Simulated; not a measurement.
Entries from a set of simulations; values are calculated unless marked as measured. Some values are withheld and marked by numbers in brackets.

**Random alloy of the zinc-blende InAs-InSb line, x = 0.625 (64 atoms): geometry optimisation**

The cell holds 64 atoms: 32 In, 12 As and 20 Sb. Cell: a = 12.937 Å, b = 12.943 Å, c = 12.937 Å, α = 90.0°, β = 90.0°, γ = 90.0°. It derives from InAs (zinc-blende InAs-InSb) and InSb, repeated 2×2×2. zinc-blende InAs-InSb: 64 atoms, 20 of 32 As sites given to Sb at random, cell and internal coordinates interpolated linearly between the end members (Vegard's rule), displaced by a Gaussian of 0.02 Å. Lattice constants are starting values near those of PBE; then relaxed.

* method: Kohn-Sham DFT, PBE, PAW (set soft_2), plane waves (and 2 further levels or steps)
* program: unnamed code
* settings of one run: cutoff 420 eV, 2×2×2 k-mesh, Fermi-Dirac occupations, smearing width 0.1 eV, threads 9, repeats 1×1×1, PAW set soft 2
* cost: 5 runs, 50 s in all on 1 × NVIDIA H100 80GB HBM3 with 9 threads of AMD EPYC 7R13 (Zen 3), shared host (the runs of this entry)
* notes: Levels near the Fermi energy are neither full nor empty under the smearing, so no gap is quoted. The host structure and its lattice constant were typed by rule, without a check against the phase diagram. Spin–orbit coupling is left out, which matters for the levels of the heavy elements.
* energy change in the relaxation: -31.69 meV/atom
* r.m.s. displacement: 0.111 Å
* largest displacement: 0.183 Å
* free energy per atom: -5736.0059 eV/atom
* density: 5.372 g/cm³
* pressure: -0.01237 GPa
* r.m.s. force component: 0.01246 eV/Å
* wall time of the 5 DFT runs: 50 s

Relaxation lowers the energy by 31.7 meV/atom and moves atoms by 0.11 Å r.m.s.; the r.m.s. force component goes from 0.38 to 0.012 eV/Å. Displacements are taken in the final cell, so they leave out its strain. By the final cutoffs no bond was broken or made. The cell grew by 0.2 % in volume.

## Structural relaxation of random alloy of the zinc-blende InAs-InSb line, x = 0.75 (64 atoms)

The cell holds 64 atoms: 32 In, 8 As and 24 Sb. Cell: a = 13.041 Å, b = 13.046 Å, c = 13.053 Å, α = 90.0°, β = 90.0°, γ = 90.0°. It derives from InAs (zinc-blende InAs-InSb) and InSb, repeated 2×2×2. zinc-blende InAs-InSb: 64 atoms, 24 of 32 As sites given to Sb at random, cell and internal coordinates interpolated linearly between the end members (Vegard's rule), displaced by a Gaussian of 0.02 Å. Lattice constants are starting values near those of PBE; then relaxed.

* method: Kohn-Sham DFT, PBE, PAW (set soft_2), plane waves (and 2 further levels or steps)
* program: unnamed code
* settings of one run: cutoff 420 eV, 2×2×2 k-mesh, Fermi-Dirac occupations, smearing width 0.1 eV, threads 9, repeats 1×1×1, PAW set soft 2
* cost: 5 runs, 54 s in all on 1 × NVIDIA H100 80GB HBM3 with 9 threads of AMD EPYC 7R13 (Zen 3), shared host (the runs of this entry)
* notes: Levels near the Fermi energy are neither full nor empty under the smearing, so no gap is quoted. The host structure and its lattice constant were typed by rule, without a check against the phase diagram. No spin–orbit coupling is included, so levels derived from the heavy atoms are approximate.
* energy change in the relaxation: -27.34 meV/atom
* r.m.s. displacement: 0.106 Å
* largest displacement: 0.194 Å
* free energy per atom: -5837.7680 eV/atom
* density: 5.38 g/cm³
* pressure: 0.01015 GPa
* r.m.s. force component: [1]
* wall time of the 5 DFT runs: 54 s

Fill in the bracketed values.

[1] r.m.s. force component (In4Sb3As (random alloy of the zinc-blende InAs-InSb line, x = 0.75)): 0.0057 eV/Å. Relaxation lowers the energy by 27.3 meV/atom and moves atoms by 0.11 Å r.m.s.; the r.m.s. force component goes from 0.33 to 0.0057 eV/Å. Displacements are taken in the final cell, so they leave out its strain. By the final cutoffs no bond was broken or made.

[Hosts, paths, dates, database ids (printed as entryN), source tags and the programs' standing remarks are cut or masked in the printed files.]
